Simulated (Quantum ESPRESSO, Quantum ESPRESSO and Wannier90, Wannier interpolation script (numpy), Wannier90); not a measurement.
# Turning the moments of 2H ScF2 monolayer

Aim: see how the Hall vector of 2H ScF2 monolayer follows the direction of the moments.

Main program and level: Quantum ESPRESSO and Wannier90; PBE, plane waves, spinors with spin–orbit coupling; Wannier interpolation.

**1. The starting structure**

The cell holds 3 atoms: 1 Sc and 2 F. Cell: a = 2.892 Å, b = 2.892 Å, c = 15.940 Å, α = 90.0°, β = 90.0°, γ = 120.0°. own sheet built from covalent radii, 13 A of vacuum; start for a relaxation. Vacuum lies along c.

 

**2. Coarse relaxation**

The built sheet is only a guess, so atoms and in-plane cell are relaxed first, cheaply: no spin–orbit coupling and a coarse mesh. The height of the cell is held.

The input, relax.in:

```
&control
  calculation = 'vc-relax', prefix = 'w', outdir = './tmp', pseudo_dir = './pseudo', forc_conv_thr = 2e-03, etot_conv_thr = 1e-5, nstep = 45
/
&system
  ibrav = 0, nat = 3, ntyp = 2
  ecutwfc = 76
  occupations = 'smearing', smearing = 'fd', degauss = 0.003675
  nspin = 2
  starting_magnetization(1) = 0.136
/
&electrons
  conv_thr = 1e-09, mixing_beta = 0.4, electron_maxstep = 100
/
&ions
/
&cell
  cell_dofree = '2Dxy', press_conv_thr = 2.0
/
CELL_PARAMETERS angstrom
 2.8919800000 0.0000000000 0.0000000000
 -1.4459900000 2.5045280000 0.0000000000
 0.0000000000 0.0000000000 15.9400000000
ATOMIC_SPECIES
 Sc 1.0 Sc.upf
 F 1.0 F.upf
ATOMIC_POSITIONS crystal
 Sc 0.0000000000 0.0000000000 0.5000000000
 F 0.3333333300 0.6666666700 0.5922228700
 F 0.3333333300 0.6666666700 0.4077771300
K_POINTS automatic
 6 6 1 0 0 0
```

Launch:

```console
$ OMP_NUM_THREADS=1 mpirun -n 4 pw.x -nk 4 -in relax.in > relax.out
```

The log of the run:

```text
[excerpt: banner, timings and solver notes left out]
Program PWSCF v.7.5 starts
     bravais-lattice index     =            0
     lattice parameter (alat)  =       5.4651  a.u.
     unit-cell volume          =     779.1231 (a.u.)^3
     number of atoms/cell      =            3
     number of atomic types    =            2
     number of electrons       =        25.00
     number of Kohn-Sham states=           17
[...]
Called by *egterg:
     Called by h_psi:
                                        0.00s GPU  (    1496 calls)
     General routines
     Parallel routines
=------------------------------------------------------------------------------=
   JOB DONE.
=------------------------------------------------------------------------------=
=------------------------------------------------------------------------------=
   JOB DONE.
=------------------------------------------------------------------------------=
[key lines of the parts left out:]
!    total energy              =    -195.78198993 Ry
total magnetization       =     1.00 Bohr mag/cell
the Fermi energy is    -0.1363 ev
convergence has been achieved in  13 iterations
```

Run time: 2.1 min. Hardware: 4 MPI ranks of Arm Neoverse V1, shared host; 8.4 min of CPU time.

Over 9 geometries the lattice constant goes from 2.892 to 3.075 Å and the thickness between the outer atoms from 2.94 to 2.52 Å; the total force ends at 0.0037 eV/Å.

**3. Relaxation**

A finer mesh and a tighter force limit carry the relaxation on; a new start also renews the basis for the changed cell.

The input, relax.in:

```
&control
  calculation = 'vc-relax', prefix = 'w', outdir = './tmp', pseudo_dir = './pseudo', forc_conv_thr = 4e-04, etot_conv_thr = 1e-5, nstep = 45
/
&system
  ibrav = 0, nat = 3, ntyp = 2
  ecutwfc = 76
  occupations = 'smearing', smearing = 'fd', degauss = 0.003675
  nspin = 2
  starting_magnetization(1) = 0.136
/
&electrons
  conv_thr = 1e-09, mixing_beta = 0.4, electron_maxstep = 100
/
&ions
/
&cell
  cell_dofree = '2Dxy', press_conv_thr = 0.5
/
CELL_PARAMETERS angstrom
 3.0750783885 0.0000000000 0.0000000000
 -1.5375391942 2.6630960031 0.0000000000
 0.0000000000 0.0000000000 15.9400000000
ATOMIC_SPECIES
 Sc 1.0 Sc.upf
 F 1.0 F.upf
ATOMIC_POSITIONS crystal
 Sc -0.0000000000 -0.0000000000 0.5000000000
 F 0.3333333333 0.6666666667 0.5789876181
 F 0.3333333333 0.6666666667 0.4210123819
K_POINTS automatic
 8 8 1 0 0 0
```

The log of the run:

```text
[excerpt: banner, timings and solver notes left out]
[banner, memory and clock lines left out]
     bravais-lattice index     =            0
     lattice parameter (alat)  =       5.8111  a.u.
     unit-cell volume          =     880.9027 (a.u.)^3
     number of atoms/cell      =            3
     number of atomic types    =            2
     number of electrons       =        25.00
[...]
0.00000285  -0.00000000   0.00000000            0.42       -0.00        0.00
  -0.00000000   0.00000285  -0.00000000           -0.00        0.42       -0.00
   0.00000000   0.00000000  -0.00001137            0.00        0.00       -1.67
     XML data file, charge density, pseudopotentials, collected wavefunctions
                                        0.00s GPU  (    1444 calls)
                                        0.00s GPU  (    1444 calls)
[key lines of the parts left out:]
!    total energy              =    -195.78261001 Ry
total magnetization       =     1.00 Bohr mag/cell
the Fermi energy is    -0.1600 ev
convergence has been achieved in  12 iterations
```

The job ended after 2.6 min (4 MPI ranks; 10 min of CPU time).

Over 8 geometries the lattice constant goes from 3.075 to 3.105 Å and the thickness between the outer atoms from 2.52 to 2.51 Å; the total force ends at 0.012 eV/Å.

**4. The state with spin–orbit coupling, Quantum ESPRESSO**

Anomalous and spin Hall currents need spin–orbit coupling here, so the states are spinors from the start. The run fixes the density and the energy scale for the windows of the Wannier step. With the coupling on, the direction of the moments lowers the symmetry and decides which components may be finite.

Starting order: parallel moments, majority spin along (0.00, 0.00, 1.00).

The input, scf.in:

```
&control
  calculation = 'scf', prefix = 'w', outdir = './tmp', pseudo_dir = './pseudo'
/
&system
  ibrav = 0, nat = 3, ntyp = 2
  ecutwfc = 71
  occupations = 'smearing', smearing = 'fd', degauss = 0.003675
  nbnd = 39
  noncolin = .true., lspinorb = .true.
  starting_magnetization(1) = 0.136, angle1(1) = 0.0000, angle2(1) = 0.0000
/
&electrons
  conv_thr = 1e-09, mixing_beta = 0.4, mixing_mode = 'plain', electron_maxstep = 100
/
CELL_PARAMETERS angstrom
 3.10548737 0.00000000 0.00000000
 -1.55274369 2.68943096 0.00000000
 0.00000000 0.00000000 15.94000000
ATOMIC_SPECIES
 Sc 1.0 Sc.upf
 F 1.0 F.upf
ATOMIC_POSITIONS crystal
 Sc -0.00000000 -0.00000000 0.50000000
 F 0.33333333 0.66666667 0.57857682
 F 0.33333333 0.66666667 0.42142317
K_POINTS automatic
 8 8 1 0 0 0
```

Launch:

```console
$ OMP_NUM_THREADS=1 mpirun -n 4 pw.x -nk 4 -in scf.in > scf.out
```

The log of the run:

```text
[excerpt: banner, timings and solver notes left out]
[banner, memory and clock lines left out]
     bravais-lattice index     =            0
     lattice parameter (alat)  =       5.8685  a.u.
     unit-cell volume          =     898.4111 (a.u.)^3
     number of atoms/cell      =            3
     number of atomic types    =            2
     number of electrons       =        25.00
[...]
xc contribution           =     -38.50661881 Ry
     ewald contribution        =     272.62834952 Ry
     total magnetization       =     0.00     0.00     1.00 Bohr mag/cell
     absolute magnetization    =     1.00 Bohr mag/cell
     convergence has been achieved in  11 iterations
     XML data file, charge density, pseudopotentials, collected wavefunctions
                                        0.00s GPU  (     218 calls)
                                        0.00s GPU  (     218 calls)
[key lines of the parts left out:]
!    total energy              =    -195.76668504 Ry
the Fermi energy is    -0.1591 ev
```

Wall time 64 s (4 MPI ranks).

Read from the output:

- Fermi energy: -0.1591 eV
- magnetization: 0, 0, 1 μB
- absolute magnetization: 1 μB

The run ends ferromagnetic, in the typed pattern.

**5. States on the Wannier mesh**

This interface needs every point of a uniform mesh, without symmetry, and many empty states for the outer window.

The input, nscf.in:

```
&control
  calculation = 'nscf', prefix = 'w', outdir = './tmp', pseudo_dir = './pseudo', verbosity = 'low'
/
&system
  ibrav = 0, nat = 3, ntyp = 2
  ecutwfc = 71
  occupations = 'smearing', smearing = 'fd', degauss = 0.003675
  nbnd = 102
  noncolin = .true., lspinorb = .true.
  starting_magnetization(1) = 0.136, angle1(1) = 0.0000, angle2(1) = 0.0000
  nosym = .true., noinv = .true.
/
&electrons
  conv_thr = 1e-09, mixing_beta = 0.4, mixing_mode = 'plain', electron_maxstep = 100, diago_full_acc = .true.
/
CELL_PARAMETERS angstrom
 3.10548737 0.00000000 0.00000000
 -1.55274369 2.68943096 0.00000000
 0.00000000 0.00000000 15.94000000
ATOMIC_SPECIES
 Sc 1.0 Sc.upf
 F 1.0 F.upf
ATOMIC_POSITIONS crystal
 Sc -0.00000000 -0.00000000 0.50000000
 F 0.33333333 0.66666667 0.57857682
 F 0.33333333 0.66666667 0.42142317
K_POINTS crystal
25
 0.0000000000 0.0000000000 0.0000000000 0.04000000
 0.0000000000 0.2000000000 0.0000000000 0.04000000
 0.0000000000 0.4000000000 0.0000000000 0.04000000
 ... (the rest of the uniform mesh)
```

Launch:

```console
$ OMP_NUM_THREADS=1 mpirun -n 4 pw.x -nk 4 -in nscf.in > nscf.out
```

The log of the run:

```text
[excerpt: banner, timings and solver notes left out]
[banner, memory and clock lines left out]
     bravais-lattice index     =            0
     lattice parameter (alat)  =       5.8685  a.u.
     unit-cell volume          =     898.4111 (a.u.)^3
     number of atoms/cell      =            3
     number of atomic types    =            2
     number of electrons       =        25.00
     number of Kohn-Sham states=          102
     kinetic-energy cutoff     =      71.0000  Ry
     charge density cutoff     =     284.0000  Ry
[...]
15.0563  15.1936  15.2530  15.3427  15.6581  15.8956  16.5718  16.6066
    17.3153  17.5204  17.5524  17.7043  18.0780  18.2317  18.6199  18.7227
    19.0443  19.1830  20.1948  20.2275  20.7048  20.9605  21.1053  21.2867
    21.3601  21.4919  22.5768  22.6860  23.2038  23.4218  23.9932  24.3894
    24.7233  24.8966  25.1441  25.5556  25.6140  25.6382
     the Fermi energy is    -0.1659 ev
     (compare with:    -0.1591 eV, computed in scf)
     XML data file, pseudopotentials, collected wavefunctions
                                        0.00s GPU  (     352 calls)
                                        0.00s GPU  (     352 calls)
```

Run time: 4.8 min. Hardware: 4 MPI ranks.

**6. The interface to Wannier90**

Overlaps between neighbouring points give spreads and the position operator; the spin matrices serve the spin current.

The input, pw2wan.in:

```
&inputpp
  outdir = './tmp', prefix = 'w', seedname = 'w'
  write_mmn = .true., write_amn = .true., write_spn = .true., spn_formatted = .true.
/
```

Launch:

```console
$ OMP_NUM_THREADS=1 mpirun -n 4 pw2wannier90.x -in pw2wan.in > pw2wannier90.out
```

The log of the run:

```text
[excerpt: banner, timings and solver notes left out]
[banner, memory and clock lines left out]
     Reading nscf_save data
     ./tmp/w.save/
     IMPORTANT: XC functional enforced from input :
     Exchange-correlation= PBE
                           (   1   4   3   4   0   0   0)
     Any further DFT definition will be discarded
     Please, verify this is what you really want
     Reading collected, re-writing distributed wavefunctions
      Spin CASE ( non-collinear )
  Wannier mode is: standalone
  -----------------
  *** Reading nnkp
  -----------------
[...]
0.000000    0.000000    2.566425  2  1  1    1.000000
[... cut ...]
  *** Compute  A projections
  Number of local k points =       25
  AMN calculated
  ---------------
  *** Compute  M
  ---------------
  Number of local k points =       25
  MMN calculated
  ------------------
  *** Compute  Spin
  ------------------
  Number of local k points =       25
  SPIN calculated
  *** Orbital terms are not computed
  *** SHC terms are not computed
  ----------------
  *** Write bands
  ----------------
  *** Plot info is not printed
  *** Parity info is not printed
  ------------
  *** Stop pp
  ------------
     Internal routines:
     Internal routines:
```

Wall time 36 s (4 MPI ranks); 2.4 min of CPU time.

**7. Wannier90**

The subspace is chosen for smoothness across the zone with the frozen states kept; with no localisation steps the functions are the projections of the trial orbitals on that subspace.

The input, w.win:

```
num_wann = 28
num_bands = 94
exclude_bands = 1-8
dis_win_max = 23.72
dis_froz_max = 2.48
dis_num_iter = 100
dis_conv_tol = 1e-7
dis_mix_ratio = 0.8
num_iter = 0
conv_tol = 1e-6
conv_window = 4
num_print_cycles = 50
guiding_centres = true
spinors = true
spn_formatted = true
write_u_matrices = true
begin projections
f=-0.000000,-0.000000,0.500000:s;d
f=0.333333,0.666667,0.578577:s;p
f=0.333333,0.666667,0.421423:s;p
end projections
begin unit_cell_cart
ang
 3.10548737 0.00000000 0.00000000
 -1.55274369 2.68943096 0.00000000
 0.00000000 0.00000000 15.94000000
end unit_cell_cart
begin atoms_frac
Sc -0.00000000 -0.00000000 0.50000000
F 0.33333333 0.66666667 0.57857682
F 0.33333333 0.66666667 0.42142317
end atoms_frac
mp_grid = 5 5 1
begin kpoints
 0.0000000000 0.0000000000 0.0000000000
 0.0000000000 0.2000000000 0.0000000000
 0.0000000000 0.4000000000 0.0000000000
 ... (the rest of the uniform mesh)
end kpoints
```

Launch:

```console
$ OMP_NUM_THREADS=1 mpirun -n 4 wannier90.x w > wannier90.out
```

The log of the run:

```text
[excerpt: banners, tables of k-points and intermediate centres left out]
                                    SYSTEM
                                    ------
                              Lattice Vectors (Ang)
                    a_1     3.105487   0.000000   0.000000
                    a_2    -1.552744   2.689431   0.000000
                    a_3     0.000000   0.000000  15.940000
                   Unit Cell Volume:     133.13078  (Ang^3)
                        Reciprocal-Space Vectors (Ang^-1)
                    b_1     2.023253   1.168125  -0.000000
[...]
 All done: wannier90 exiting
```

Wannier90's subspace iteration was stopped at its cap, which is common practice; the check of the interpolation is the first test of the model.

Read from the output:

* gauge-invariant spread: 20.96 Å²
* diagonal spread: 0.1004 Å²
* off-diagonal spread: 4.955 Å²
* total spread: 26.01 Å²

Interpolated by postw90 (geninterp) along a path through the zone, the model misses the run's bands near the Fermi energy by 44 meV r.m.s. (195 meV at most).

(Continued in part 2 of 2.)

[Logs and program files are shortened in this print: banners, set-up blocks, solver, clock and traceback lines can be left out without a mark of their own.]

[Logs are printed without paths, hosts, clocks, repeated set-up lines and the standing remarks that a program may print on its own settings, such as how far it seeks lower states.]

[Hosts, paths, dates, database ids (printed as entryN), source tags and the programs' standing remarks are cut or masked in the printed files.]

[Where a cell is said to come from a database of computed structures, the database is the Materials Project.]

[Lattice constants of own cells that a recipe calls measured were typed without a cited source.]
